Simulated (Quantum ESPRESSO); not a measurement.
# Voltage at the next charge: 1T-TiS2, 1 layer against an electrode

Method. Quantum ESPRESSO 7.5, LDA, GBRV ultrasoft; ESM with bc3, a metal electrode 7.14 Å above the top atoms; cell area 10.108 Å²; ions fixed. V is the potential energy of an electron at the electrode over the slab's Fermi level, divided by e, so that it equals the work function at zero charge; positive charge removes electrons.

```tsv
charge (e a cell)	V (V)
0	6.063
0.0151	7.775
0.0302	9.512
```

**Question.** What is V at a charge of 0.0604 e, and what capacitance do the rows imply?

**Worked estimate.** The last two rows give dV/dq = (9.512 − 7.775)/(0.0302 − 0.0151) = 115.0 V/e, so C = 1602/(10.108 × 115.0) = 1.38 µF/cm², an effective gap of 8.854/1.38 = 6.43 Å. At constant C, V = 9.512 + 115.0 × 0.0302 = 12.99 V.

**The withheld run.** V = 13.023 V; the estimate misses by −0.04 V, 1.1 % of the step. Over the three intervals C goes 1.40, 1.38 and 1.36 µF/cm².

Caveats: Vacuum fills the gap; a dielectric or electrolyte would change C. The slab is thin.

Measured cost of this study's runs, whether or not they are used above (Quantum ESPRESSO's pw.x, SCF, LDA, TiS2, 3 atoms, k-mesh 30×30×1, cutoff 40 Ry): 4 runs, 2.2 to 2.6 min each, on 4 MPI ranks of Arm Neoverse V2, shared host.

[Logs are printed without paths, hosts, clocks, repeated set-up lines and the standing remarks that a program may print on its own settings, such as how far it seeks lower states.]
